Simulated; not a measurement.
# λ, α²F and ρ(T) of Mg-Al-Al-Al-Mg stack of (111) layers, part 2 of 3

How good a conductor is Mg-Al-Al-Al-Mg stack of (111) layers when only phonons scatter, and how much computing does the answer need?

DFT PBEsol, scalar-relativistic, plane waves, PAW; PAW set soft_1.

So far. Step 4 (Tight relaxation): Little changed from the start: no atom moved by 0.005 Å and no cell edge by 0.1 %.

In doubt: the program doubts the meshes or the phonons of the coupling sums (step 6), which bears on λ, Tc and transport values.

### 5. Lattice stability: q 2×2×1, k 6×6×1

Before any scattering is computed, the phonons show whether the structure is a minimum.

input.yaml reads:

```yaml
crystal:
  lattice:
    - [2.9684863102, 0.0, 0.0]
    - [-1.4842431551, 2.5707845554, 0.0]
    - [0.0, 0.0, 42.5061443524]
  atoms:
    - { symbol: Mg, position: [0.0, 0.0, 0.1294431393] }
    - { symbol: Al, position: [0.3333333333, 0.6666666667, 0.1872007781] }
    - { symbol: Al, position: [0.6666666667, 0.3333333333, 0.2394132697] }
    - { symbol: Al, position: [0.0, 0.0, 0.2916257612] }
    - { symbol: Mg, position: [0.3333333333, 0.6666666667, 0.3493834001] }
  periodic: [true, true, false]
kpoints:
  mp_grid: { grid: [6, 6, 1] }
hamiltonian:
  xc: pbesol
  pseudopotentials: { kind: paw, paw: { folder: soft_1 }, xc_functional: pbe }
scf:
  occupations: { method: methfessel_paxton, width: 0.2 }
output:
  eigenvalues: true
phonons:
  method: dfpt
  qmesh: [2, 2, 1]
  temperatures: { t_max: 1000, t_step: 50 }
  qpath:
    path:
      - [0.0, 0.0, 0.0]
      - [0.5, 0.0, 0.0]
      - [0.33333333, 0.33333333, 0.0]
      - [0.0, 0.0, 0.0]
    npoints: 10
```

Command:

```
$ dft run input.yaml --threads 4 --pin off --max-ram 12288MiB --backend cpu --events-out ev --progress --plain --runs-dir out
```

Numbers of over 12 decimals in the logs are rounded to 6 here.

The program printed:

```text
Warning: crystal.symmetry: narrowed to the stabiliser of the run's FFT grids — unitary ops 12 → 6. A phonons.method: dfpt run fills in the rows of the dynamical matrix that it does not solve by its symmetry operations, which is exact only for operations that map its FFT grids onto themselves: filled in by any other, the frequencies could depend on the order in which like atoms are typed, or, by more than the grids' own error, on where the crystal sits among the grids' points. Excluded: 6 operations. The run can therefore solve more perturbations, solve them on more k-points, or both, and cost more. [rest of the remark cut]
[...]
Crystal: 5 atoms, lattice volume = 324.379 Å³
Basis set: ecut = 420 eV, 6179 PW (Γ), exchange–correlation on 40×40×576 points (8 copies of the dense FFT grid, shifted against one another)
Bands: 20, of which v1, the nominal top of the filled ones, is band 15 counted from 1 (14 counted from 0)
Symmetry: 12 space group operations
k-points: 7 of 36 (irreducible under 6 space group operations, time reversal used)
[...]
SCF iter   1: F=—  HF=-5398.056140 eV  |F-HF|=—  |Δ(HF+E_count)|=         —  Δρ=1.47e-2  dr2=1.51e1  ethr=3.10e-3  ⟨swp⟩=13.3  Hψ=1178  notcnv=0
[...]
SCF iter  12: F=-5397.002065 eV  HF=-5397.002065 eV  |F-HF|=1.09e-11  |Δ(HF+E_count)|=  5.69e-10  S|Δr|=    0.00e0  Δρ=1.07e-8  dr2=8.93e-13  ethr=1.00e-12  ⟨swp⟩=16.0  Hψ=1031  notcnv=0
SCF 1 converged in 12 iterations: F = -5397.002065 eV  dr2 = 8.93e-13
[...]
phonons: the bands overlap, so this run is a metal and interpolates without the dipole-dipole term. If the crystal is really an insulator or semiconductor, its LO-TO splitting is missing
NSCF: frozen V_eff on 7 k-points
WARN: eigensolver did not converge in 2 slots of this pass, the one above among them; of largest residual over every band (k=2): 1 band(s) unlocked (lowest unlocked band 19, counted from 0; max residual 5.43e-6 eV among the unlocked bands, 5.43e-6 eV over every band); of lowest unlocked band (k=1): band 19
[...]
DFPT response loops at q = (0, 0, 0) (fractional): preconditioner auto → none (partly filled bands, converged f_vac=0.663); β = 0.50; Broyden in place of MSR1
[...]
SCF converged after 12 iterations
Stability not checked: this state was not tested for a lower state beside it, because cold or Methfessel-Paxton smearing, or corrected tetrahedra, fill the levels in a way that the test cannot read (fill_not_monotonic; see scf.lower_state_search)
Free energy (F): -5397.002065 eV
[...]
Internal energy: -5396.985606 eV  (E = F + TS)
E sigma→0 (E₀):  -5396.997951 eV
Entropy (-TS):   -0.016459 eV (-3.292 meV/atom)
Fermi energy:    -3.756677 eV
[...]
--- Band table (eV; the first three rows and the last of 7) ---
  k-point 0: bands = [... 11 lower, -9.4933, -7.8296, -6.2379, -3.8599, -1.9378 (-1.9378°), -0.6041 (-0.6075°), 0.0531 (-0.0407°), 0.5161, ... 1 higher]
  k-point 1: bands = [... 11 lower, -8.8819, -7.2127, -5.6527, -3.2913, -1.3807, -0.0687 (-0.0706°), 0.4228 (0.4121°), 0.7389, ... 1 higher]
  k-point 2: bands = [... 11 lower, -7.0881, -5.4666, -4.8189, -3.8890, -3.2965, -1.5155, -1.4503, 0.0038, ... 1 higher]
  k-point 6: bands = [... 11 lower, -6.0529, -5.5823, -5.5823, -4.2629, -4.2629, -3.6451, -2.7204, -1.8503, ... 1 higher]
  ° read free of the cell's end (the report's vacuum.weakly_bound_levels)
--- Phonons (Γ-DFPT): 10 representative perturbations + reference (Σ response iterations 33) ---
  ASR residual: 2.264e-5 → 0.000e0 eV/Å²; symmetrization residual: 7.906e-6 eV/Å²
  The last average, over the group as it would stand without the narrowing to the FFT grids, took up to 4.296e-6 eV/Å² of the zone centre's force constants
  ASR residual per site (eV/Å²): 1.32e-5 1.82e-5 9.47e-6 2.26e-5 1.75e-6
  Γ frequencies (cm⁻¹): 0.00 0.00 0.00 32.81 32.81 90.36 90.36 118.73 118.73 128.92 145.00 145.00 201.40 272.38 347.92
--- Phonons (arbitrary-q DFPT): 2 irreducible q on the 2×2×1 mesh ---
  q = [0.0000, 0.0000, 0.0000] (star 1, of the zone-centre solve; hermiticity 2.04e-6, symmetrization 8.22e-13, taken by the last average 5.55e-7): -0.00 -0.00 0.00 32.81 32.81 90.36 90.36 118.73 118.73 128.92 145.00 145.00 201.40 272.38 347.92
  q = [0.0000, -0.5000, 0.0000] (star 3, 15 solved perturbations on 13 of 36 k-point pairs; hermiticity 1.09e-5, symmetrization 3.11e-7, taken by the last average 8.74e-7): 104.64 110.39 117.81 137.54 176.93 179.36 188.73 196.05 200.56 216.12 227.79 279.90 289.67 310.12 310.92
  sum rule: each row above includes the acoustic sum rule's correction from the zone centre's row sums; it moved no ω² by more than (0.48 cm⁻¹)²
  mesh force constants: q→R imaginary residual 9.26e-18; ASR residual 2.264e-5 → 0.000e0 eV/Å²; symmetrization residual 6.217e-15 eV/Å²
  interpolated dispersion: 31 rows × 15 modes
  density of states and harmonic sums: on the 24×24×1 q-mesh, interpolated from the force constants of a 2×2×1 supercell (no non-analytic term)
  largest difference from the sums on the solved wave vectors: F 8.02e-2 eV, S 1.43e-4 and C_V 6.24e-5 eV/K
  zero-point energy: 0.174471 eV/cell   skipped modes (ω ≤ 0): 5, of them read as no rigid motion or as one in doubt: 2 (2.083e-2 modes/cell left out, lowest -17.48 cm⁻¹)   left out of the sums: 1.74e-3 of the cell's modes: C_V's classical limit lies that fraction below 3 k_B per atom; for a crystal, a wire or a layer, F and S can be off by more, and a phonons.interpolated_qmesh denser along its periods is the remedy for the sampling
```

It took 56 s on 4 threads of Arm Neoverse V1, shared host; peak memory 0.92 GiB.

Reading the cycles: dr2 is the Hartree energy of the density residual (eV), the measure of convergence; HF is the Harris–Foulkes estimate of the energy, which meets the free energy F at convergence.

Numbers from this step:

- zero point energy: 0.1745 eV/cell
- share of imaginary modes in the plain interpolation between solved wavevectors: 9.00e-4
- highest frequency, solved or plainly interpolated: 347.9 cm⁻¹

Solved on the 2×2×1 mesh alone; all other wavevectors are interpolated. The phonon branches at the labelled points (cm⁻¹):

| point | branch 1 | branch 2 | branch 3 | branch 4 | branch 12 | branch 13 | branch 14 | branch 15 |
| --- | --- | --- | --- | --- | --- | --- | --- | --- |
| Γ | 0 | 0 | 0 | 33 | 145 | 201 | 272 | 348 |
| halfway | 74 | 83 | 111 | 116 | 219 | 224 | 275 | 318 |
| M | 105 | 110 | 118 | 138 | 280 | 290 | 310 | 311 |
| halfway | 108 | 111 | 141 | 145 | 272 | 282 | 302 | 302 |
| K | 111 | 111 | 157 | 162 | 272 | 274 | 283 | 283 |
| halfway | 81 | 108 | 119 | 122 | 234 | 237 | 277 | 310 |
| Γ | 0 | 0 | 0 | 33 | 145 | 201 | 272 | 348 |

Among the solved wavevectors the lowest mode, translations apart, is 32.8 cm⁻¹, so these are real on this k mesh.

### 6. Electron–phonon run: q 2×2×1, k 6×6×1, scattering 12×12×1

A first run on coarse meshes.

input.yaml, as its differences from that of step 5:

```diff
@@ -32 +32,6 @@
     npoints: 10
+  electrical_resistivity:
+    mesh: [12, 12, 1]
+    temperatures: [20.0, 50.0, 77.0, 100.0, 150.0, 200.0, 300.0, 400.0, 600.0, 800.0]
+  superconductivity: { mesh: [12, 12, 1], eliashberg_equations: false }
+  electron_occupations: "off"
```

The program printed:

```text
[...]
Crystal: 5 atoms, lattice volume = 324.379 Å³
Basis set: ecut = 420 eV, 6179 PW (Γ), exchange–correlation on 40×40×576 points (8 copies of the dense FFT grid, shifted against one another)
Bands: 20, of which v1, the nominal top of the filled ones, is band 15 counted from 1 (14 counted from 0)
Symmetry: 12 space group operations
k-points: 7 of 36 (irreducible under 6 space group operations, time reversal used)
[...]
SCF iter   1: F=—  HF=-5398.056140 eV  |F-HF|=—  |Δ(HF+E_count)|=         —  Δρ=1.47e-2  dr2=1.51e1  ethr=3.10e-3  ⟨swp⟩=13.3  Hψ=1178  notcnv=0
[...]
SCF iter  12: F=-5397.002065 eV  HF=-5397.002065 eV  |F-HF|=1.09e-11  |Δ(HF+E_count)|=  5.69e-10  S|Δr|=    0.00e0  Δρ=1.07e-8  dr2=8.93e-13  ethr=1.00e-12  ⟨swp⟩=16.0  Hψ=1031  notcnv=0
SCF 1 converged in 12 iterations: F = -5397.002065 eV  dr2 = 8.93e-13
[...]
k-points: 7 of 36
SCF iter   1: F=—  HF=-5398.056140 eV  |F-HF|=—  |Δ(HF+E_count)|=         —  Δρ=1.47e-2  dr2=1.51e1  ethr=3.10e-3  ⟨swp⟩=13.3  Hψ=1178  notcnv=0
[...]
SCF iter  12: F=-5397.002065 eV  HF=-5397.002065 eV  |F-HF|=2.91e-11  |Δ(HF+E_count)|=  5.70e-10  S|Δr|=    0.00e0  Δρ=1.08e-8  dr2=1.03e-12  ethr=1.00e-12  ⟨swp⟩=3.0  Hψ=314  notcnv=0
SCF 2 converged in 12 iterations: F = -5397.002065 eV  dr2 = 1.03e-12
[...]
SCF converged after 12 iterations
[...]
Free energy (F): -5397.002065 eV
[...]
Internal energy: -5396.985606 eV  (E = F + TS)
E sigma→0 (E₀):  -5396.997951 eV
Entropy (-TS):   -0.016459 eV (-3.292 meV/atom)
Fermi energy:    -3.756677 eV
[...]
--- Band table (eV; the first three rows and the last of 7) ---
  k-point 0: bands = [... 11 lower, -9.4933, -7.8296, -6.2379, -3.8599, -1.9378 (-1.9378°), -0.6041 (-0.6075°), 0.0531 (-0.0407°), 0.5161, ... 1 higher]
  k-point 1: bands = [... 11 lower, -8.8819, -7.2127, -5.6527, -3.2913, -1.3807, -0.0687 (-0.0706°), 0.4228 (0.4121°), 0.7389, ... 1 higher]
  k-point 2: bands = [... 11 lower, -7.0881, -5.4666, -4.8189, -3.8890, -3.2965, -1.5155, -1.4503, 0.0038, ... 1 higher]
  k-point 6: bands = [... 11 lower, -6.0529, -5.5823, -5.5823, -4.2629, -4.2629, -3.6451, -2.7204, -1.8503, ... 1 higher]
  ° read free of the cell's end (the report's vacuum.weakly_bound_levels)
[...]
ASR residual: 2.222e-5 → 0.000e0 eV/Å²; symmetrization residual: 7.298e-7 eV/Å²
[...]
ASR residual per site (eV/Å²): 1.10e-5 9.06e-6 1.01e-5 1.62e-5 2.22e-5
[...]
--- Phonons (arbitrary-q DFPT): 2 irreducible q on the 2×2×1 mesh ---
[...]
interpolated dispersion: 31 rows × 15 modes
[...]
--- Electrical resistivity: potentials and phonons of a 2×2×1 supercell ---
  scattering by harmonic phonons alone, with no dipole-dipole term; scattering by other electrons, impurities, surfaces and spin disorder is left out, and so is spin–orbit coupling
  the resistivity is that of a variational response, whose dependence on the energy is improved iteratively
  tensors lie in the sheet's plane, the Hall coefficient along its normal; that, the resistivity and the plasma energy are of the whole cell, vacuum included; the cell is 42.506 Å high
  at the Fermi level of each mesh (of a tensor half of its trace):
           mesh   spin    states/(eV spin)  plasma energy (eV)         λ      λ_tr    ħω_log (meV)
        12×12×1                     2.6697              4.1652    0.9264    0.9180          16.017
          6×6×1                     1.1451              4.0700    0.4650    0.4416          18.410
          3×3×1                     1.4444              5.1224    0.5777    0.5410          20.463
  resistivity on the deck's mesh, µΩ·cm:
     T (K)       trace/2  mesh converged            xx            yy            zz    lowest order   relaxation time
     20.00     1.6034e-1              no     1.6034e-1     1.6034e-1      0.0000e0       2.5588e-1         2.5899e-1
     50.00      1.4751e0              no      1.4751e0      1.4751e0      0.0000e0        1.9171e0          1.8002e0
     77.00      4.0731e0              no      4.0731e0      4.0731e0      0.0000e0        4.7601e0          4.7283e0
    100.00      6.8568e0              no      6.8568e0      6.8568e0      0.0000e0        7.6151e0          7.9090e0
    150.00      1.3242e1              no      1.3242e1      1.3242e1      0.0000e0        1.4012e1          1.5336e1
    200.00      1.9402e1              no      1.9402e1      1.9402e1      0.0000e0        2.0242e1          2.2558e1
    300.00      3.1236e1              no      3.1236e1      3.1236e1      0.0000e0        3.2416e1          3.6422e1
    400.00      4.2821e1              no      4.2821e1      4.2821e1      0.0000e0        4.4474e1          4.9999e1
    600.00      6.5731e1              no      6.5731e1      6.5731e1      0.0000e0        6.8424e1          7.6896e1
    800.00      8.8760e1              no      8.8760e1      8.8760e1      0.0000e0        9.2447e1          1.0393e2
  sheet resistance at 20 K: 0.3772 Ω
  mean free path at 20 K (of a tensor half of its trace): 2831 nm by what each carries, 1731 by the Fermi surface alone
  Hall coefficient in a weak field at 20 K (along the normal): 1.158e-9 m³/C (how far it moves between the two finest meshes is not known); by each state's relaxation time: 2.711e-9 m³/C; by a constant relaxation time: -1.247e-10 m³/C
  sheet resistance at 50 K: 3.470 Ω
[...]
sheet resistance at 77 K: 9.582 Ω
[...]
sheet resistance at 100 K: 16.13 Ω
[...]
sheet resistance at 150 K: 31.15 Ω
[...]
sheet resistance at 200 K: 45.64 Ω
[...]
sheet resistance at 300 K: 73.49 Ω
[...]
sheet resistance at 400 K: 100.7 Ω
[...]
sheet resistance at 600 K: 154.6 Ω
[...]
sheet resistance at 800 K: 208.8 Ω
[...]
the resistivity times a path that all electrons share, by the Fermi surface of the deck's mesh alone (half of the trace): 2.775e-15 Ω·m²
  not converged in the mesh (λ; λ_tr; the resistivity at 20 K by 31.37 %; the resistivity at 50 K by 24.34 %; the resistivity at 77 K by 27.14 %; the resistivity at 100 K by 28.81 %; the resistivity at 150 K by 28.11 %; the resistivity at 200 K by 25.19 %; the resistivity at 300 K by 22.71 %; the resistivity at 400 K by 20.21 %; the resistivity at 600 K by 14.67 %; the resistivity at 800 K by 11.19 %): between neighb [...]
  vibrations of 4 cells: unjudged by the run; compare a larger repeat
  the changes of the potential over all sites missed a rigid shift's by 1.45 % (the site terms' by 0.10 %)
  between the force constants' wavevectors the phonons are obtained by Fourier interpolation alone: phonons.electron_occupations is off
--- Superconductivity: potentials and phonons of a 2×2×1 supercell ---
  pairing by harmonic phonons, in the closed forms alone; spin fluctuations are left out, and so is spin–orbit coupling
           mesh         λ    ħω_log (meV)  μ* declared at (meV)
        12×12×1    0.9264          16.017               20.592
          6×6×1    0.4650          18.410               22.897
          3×3×1    0.5777          20.463               24.460
  λ by the species' shares of the modes' patterns: Mg 0.5054, Al 0.4210
  transition temperature on the deck's mesh (K), isotropic and anisotropic, restricted to the Fermi surface (FSR) and over the full bandwidth (FBW), and the last with the density of states resolved in a narrower window:
        μ*   McMillan   Allen–Dynes      iso. FSR      iso. FBW    aniso. FSR    aniso. FBW  narrow window
      0.08     12.677        13.548             -             -             -             -              -
      0.10     11.442        12.152             -             -             -             -              -
      0.12     10.238        10.816             -             -             -             -              -
      0.13      9.649        10.169             -             -             -             -              -
      0.14      9.069         9.538             -             -             -             -              -
      0.16      7.944         8.321             -             -             -             -              -
      0.20      5.851         6.089             -             -             -             -              -
  not judged without the Eliashberg equations: between neighbouring meshes, the two finest first, λ moves by 49.80 % and 24.23 %
  vibrations of 4 cells: unjudged by the run; compare a larger repeat
[...]
```

It took 94 s on 4 threads; peak memory 2.8 GiB.

This step gave:

```
cell height                          : 42.51 Å
sheet resistance 300K                : 73.49 Ω/square, mean in the plane
resistivity at 300 K                 : 31.24 μΩ cm, mean of the axes, of the whole cell with its vacuum
coupling constant λ                  : 0.9264
density of states at the Fermi level : 2.67 states/eV a spin and cell
log mean phonon energy ħω_log        : 16.02 meV
transport coupling constant λ_tr     : 0.918, 0.918, 0 (xx, yy, zz)
Drude plasma energy                  : 4.165, 4.165, 0 eV (xx, yy, zz), of the whole cell with its vacuum
second-moment phonon energy ħω₂      : 20.59 meV
```

Some points of the scattering mesh along the symmetry lines, up to three branches each (those of largest λ), at most 39 rows; the frequencies are those of the scattering step, which can differ from the solved and plainly interpolated ones; single rows converge slowly. Mode couplings:

| q1 | q2 | q3 | branch | ħω (meV) | λ_q | half width (meV) |
| --- | --- | --- | --- | --- | --- | --- |
| 0.1667 | 0 | 0 | 2 | 6.6 | 0.0389 | 0.0142 |
| 0.1667 | 0 | 0 | 6 | 14.88 | 0.0217 | 0.0403 |
| 0.1667 | 0 | 0 | 8 | 17.61 | 0.02 | 0.0519 |
| 0.4167 | 0 | 0 | 7 | 22.62 | 0.0939 | 0.403 |
| 0.4167 | 0 | 0 | 10 | 27.36 | 0.0832 | 0.523 |
| 0.4167 | 0 | 0 | 15 | 37.92 | 0.0873 | 1.05 |
| 0.4167 | 0.1667 | 0 | 5 | 22.05 | 0.385 | 1.57 |
| 0.4167 | 0.1667 | 0 | 12 | 33.78 | 0.16 | 1.53 |
| 0.4167 | 0.1667 | 0 | 13 | 35.03 | 0.432 | 4.45 |
| 0.1667 | 0.1667 | 0 | 1 | 10 | 0.0684 | 0.0574 |
| 0.1667 | 0.1667 | 0 | 3 | 14.71 | 0.0288 | 0.0523 |
| 0.1667 | 0.1667 | 0 | 9 | 23.49 | 0.0246 | 0.114 |

The program warns of modes at or below zero frequency in the interpolation and leaves them out of its thermodynamic sums. Some states were left unconverged by the eigensolver. By its own test the run is not converged in the mesh. λ = 0.926 and 73.5 Ω per square at 300 K. The run's own test puts 23 % between its two finest meshes on the component of the resistivity at 300 K that moves most, so it is not converged. By the run's own test λ moves by 50 % between its two finest scattering meshes.

(Continued in part 3 of 3.)

[Logs are printed without paths, hosts, clocks, repeated set-up lines and the standing remarks that a program may print on its own settings, such as how far it seeks lower states.]

[Hosts, paths, dates, database ids (printed as entryN), source tags and the programs' standing remarks are cut or masked in the printed files.]
